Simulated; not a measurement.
# What other settings do to the phonons of TiSeS monolayer, Janus

Which inputs matter for the phonons of TiSeS monolayer, Janus, and which break the run?

Method: DFT PBEsol, scalar-relativistic, plane waves, PAW.

Report form: the programs' logs are mostly left out.

## Step 1: The starting structure

The cell holds 3 atoms: 1 Ti, 1 S and 1 Se. Cell: a = 3.410 Å, b = 3.410 Å, c = 30.000 Å, α = 90.0°, β = 90.0°, γ = 120.0°. Vacuum lies along c.

## Step 2: Zone-centre response

The cell comes from relaxations at this level that are not shown. The zone centre comes first: it holds the modes that light can see, as far as symmetry allows. No field response is asked, since the mesh shows no gap.

Input file input.yaml:

```yaml
crystal:
  lattice:
    - [3.4100483429, 0.0, 0.0]
    - [-1.7050241714, 2.9531884931, 0.0]
    - [0.0, 0.0, 30.0]
  atoms:
    - { symbol: Ti, position: [0.0, 0.0, 0.3353172443] }
    - { symbol: S, position: [0.3333333333, 0.6666666667, 0.3801414236] }
    - { symbol: Se, position: [0.6666666667, 0.3333333333, 0.2812079988] }
  periodic: [true, true, false]
kpoints:
  mp_grid: { grid: [18, 18, 1] }
hamiltonian:
  xc: pbesol
scf:
  occupations: { method: methfessel_paxton, width: 0.15 }
output:
  eigenvalues: true
phonons:
  method: dfpt
```

Launch:

```bash
dft run input.yaml --threads 8 --pin off --max-ram 14336MiB --backend cpu --events-out ev --progress --plain --runs-dir out
```

Run time: 74 s. Hardware: 8 threads of Arm Neoverse V1, shared host; peak memory 2.4 GiB; 9.1 min of CPU time.

This step gave:

```yaml
gap_on_the_k_mesh: 0 eV
sum_rule_residual_before_enforcement: 3.31e-5 eV/Å²
point_group: 3m
area_per_atom: 3.357 Å²
highest_optical_mode_at_the_zone_centre_no_lo_to_term: 370.8 cm⁻¹
lowest_optical_zone_centre_mode: 121.7 cm⁻¹
```

Patterns of degenerate modes are one choice out of their space. Modes at Γ, with each element's share of the kinetic energy:

```
mode  frequency (cm⁻¹)  symmetry  Ti %  S %  Se %
   1               0.0  acoustic    30   20    50
   2               0.0  acoustic    30   20    50
   3               0.0  acoustic    30   20    50
   4             121.7         E    52    3    45
   5             121.7         E    52    3    45
   6             227.9         E    18   77     5
   7             227.9         E    18   77     5
   8             245.5        A1    15   38    48
   9             370.8        A1    55   42     3
```

Displacements in mode 5 (121.7 cm⁻¹), the largest set to 1:
```
Ti1  0.00  1.00  0.00
S2   0.00  0.28  0.00
Se3  0.00 -0.72  0.00
```

Displacements in mode 6 (227.9 cm⁻¹), the largest set to 1:
```
Ti1 -0.05 -0.39  0.00
S2   0.14  1.00  0.00
Se3 -0.02 -0.17  0.00
```

Before it was imposed, the acoustic sum rule was missed by 3.3e-5 eV/Å². Small misses are needed for a sound result but don't prove that mesh and cutoff are converged. The lowest optical mode is real, 122 cm⁻¹.

## Step 3: Response at finite wavevector

Stability and thermal properties need the whole zone. Linear response on a 6×6×1 q mesh gives force constants as far as a supercell of that size would.

input.yaml: that of step 2 with these lines changed.

```diff
@@ -20 +20,10 @@
   method: dfpt
+  qmesh: [6, 6, 1]
+  temperatures: { t_max: 1000, t_step: 50 }
+  qpath:
+    path:
+      - [0.0, 0.0, 0.0]
+      - [0.5, 0.0, 0.0]
+      - [0.33333333, 0.33333333, 0.0]
+      - [0.0, 0.0, 0.0]
+    npoints: 10
```

Run time: 20 min. Hardware: 8 threads; peak memory 4.6 GiB; 2.6 h of CPU time.

This step gave:

```yaml
sum_rule_residual_before_enforcement: 3.99e-5 eV/Å²
lowest_frequency_on_the_path: -82.56 cm⁻¹
highest_frequency_on_the_path_or_at_a_solved_wavevector: 370.8 cm⁻¹
lowest_mode_on_the_q_mesh_acoustic_modes_at_gamma_apart: -82.56 cm⁻¹
```

Frequencies (cm⁻¹) solved at each irreducible wavevector; negative means imaginary. Frequencies by wavevector, by row:

```csv
q in reciprocal lattice units,star,mode 1,mode 2,mode 3,mode 4,mode 5,mode 6,mode 7,mode 8,mode 9
0 0 0,1,0,0,0,121.7,121.7,227.9,227.9,245.5,370.8
0 0.1667 0,6,25,59.3,93.5,134.5,173.8,238.7,239.4,285.2,359.2
0 0.3333 0,6,75.4,91.4,116.4,152.2,209.3,230.8,233.4,301.8,352.6
0 -0.5 0,3,-82.6,101.8,129.7,163.7,204.5,222.6,229,306.6,354.9
0.1667 0.1667 0,6,60.3,96.1,140.6,160.8,206.5,229.9,258.6,313,347.9
0.1667 0.3333 0,12,93,131.1,159.9,181.6,207.9,227.2,274.9,303.9,347.1
0.3333 0.3333 0,2,97.4,147.8,161,204.4,207.5,224.2,300.1,303,334.5
```

Symmetry leaves 7 wavevectors to solve. The lowest mode among them, the acoustic zeros apart, lies at q = (0, -0.5, 0) and is imaginary, 82.6i cm⁻¹, so the energy falls along it.

## Step 4: Test: a key typed from memory

The change under test: a key typed from memory. Against the base run the input also has no q mesh and a cap on SCF iterations.

input.yaml, the sections that differ from step 3:

```yaml
scf:
  occupations: { method: methfessel_paxton, width: 0.15 }
  max_iter: 80
phonons:
  method: dfpt
  eigenvector: [2, 2, 2]
# crystal, kpoints, hamiltonian, output: as in step 3
```

Elapsed: 0.02 s, on 8 threads; peak memory 0.022 GiB.

The program refused the input before any cycle.

The program's message: “Error: YAML parse error: error: line 22 column 3: unknown field `eigenvector`, expected one of method, supercell, amplitude, qpath, qmesh, interpolated_qmesh, qpoints, eigenvectors, temperatures, dr2_ …”

A key was misspelt on purpose.

## Step 5: Test: listed wavevectors

The change under test: listed wavevectors. Wavevectors can be solved one by one, with no interpolation.

input.yaml: that of step 4 with these lines changed.

```diff
@@ -16,3 +16,2 @@
   occupations: { method: methfessel_paxton, width: 0.15 }
-  max_iter: 80
 output:
@@ -21,2 +20,2 @@
   method: dfpt
-  eigenvector: [2, 2, 2]
+  qpoints: [[0.5, 0, 0], [0.5, 0.5, 0], [0.25, 0, 0]]
```

Wall time 14 s (8 threads); peak memory 1.8 GiB.

The run ended with an error after its SCF cycle had converged; no result of it is taken.

The program's message: “the 18x18x1 k mesh cannot serve 1 of the 3 requested q, among them q = (0.25, 0, 0) of phonons.qpoints (the mesh's divisions times q: (4.5, 0, 0)), which it misses, and this state has partly filled ba …”

## Step 6: Test: response accuracy low

The change under test: response accuracy low. The key sets when the response loops end. Against the base run the input also has a 2×2×1 q mesh.

input.yaml: that of step 5 with these lines changed.

```diff
@@ -20,2 +20,11 @@
   method: dfpt
-  qpoints: [[0.5, 0, 0], [0.5, 0.5, 0], [0.25, 0, 0]]
+  qmesh: [2, 2, 1]
+  temperatures: { t_max: 1000, t_step: 50 }
+  qpath:
+    path:
+      - [0.0, 0.0, 0.0]
+      - [0.5, 0.0, 0.0]
+      - [0.33333333, 0.33333333, 0.0]
+      - [0.0, 0.0, 0.0]
+    npoints: 10
+  response_accuracy: low
```

The job ended after 2 min (8 threads; peak memory 2.1 GiB).

Numbers from this step:

| Item | Value |
| --- | --- |
| sum-rule residual before enforcement | 1.09e-4 eV/Å² |

Frequencies (cm⁻¹) solved at each irreducible wavevector; negative means imaginary. Frequencies by wavevector, by row:

| q in reciprocal lattice units | star | mode 1 | mode 2 | mode 3 | mode 4 | mode 5 | mode 6 | mode 7 | mode 8 | mode 9 |
| --- | --- | --- | --- | --- | --- | --- | --- | --- | --- | --- |
| 0 0 0 | 1 | 0 | 0 | 0 | 121.7 | 121.7 | 227.9 | 227.9 | 245.5 | 370.8 |
| 0 -0.5 0 | 3 | -82.6 | 101.8 | 129.7 | 163.7 | 204.5 | 222.6 | 229 | 306.6 | 354.9 |

Patterns of degenerate modes are one choice out of their space. The modes at Γ (shares of kinetic energy by element, %):

(Unchanged from step 2.)

With response accuracy low the modes at Γ move by less than 0.1 cm⁻¹.

## Step 7: Results

```yaml
highest_optical_mode_at_the_zone_centre_no_lo_to_term_base: 371 cm⁻¹
lowest_optical_zone_centre_mode_base: 122 cm⁻¹
highest_optical_mode_at_the_zone_centre_no_lo_to_term_response_accuracy_low: 371 cm⁻¹
lowest_optical_zone_centre_mode_response_accuracy_low: 122 cm⁻¹
```

**Reading.** With a key typed from memory the run was refused at the start: a misspelt key. With listed wavevectors the run ended with an error. With response accuracy low the modes at Γ move by less than 0.1 cm⁻¹. The base run itself has imaginary modes: it ran to its end, but the structure is not a minimum. With no gap, or one that is small against the smearing, the frequencies hang on the k mesh and the smearing, most of all near Kohn anomalies. In a sheet or slab the interpolated bending branch near Γ is rough, since the rotational sum rule isn't imposed. A semilocal functional can close a gap that the real compound would have, so the metallic treatment may be an artefact of the level. A phonon run warned that its eigensolver left some bands unconverged in a pass. The starting cell was built on a prototype and not taken from a measurement. These are harmonic frequencies at zero temperature: anharmonic shifts, linewidths and thermal expansion are left out.

[Logs are printed without paths, hosts, clocks, repeated set-up lines and the standing remarks that a program may print on its own settings, such as how far it seeks lower states.]

[Hosts, paths, dates, database ids (printed as entryN), source tags and the programs' standing remarks are cut or masked in the printed files.]
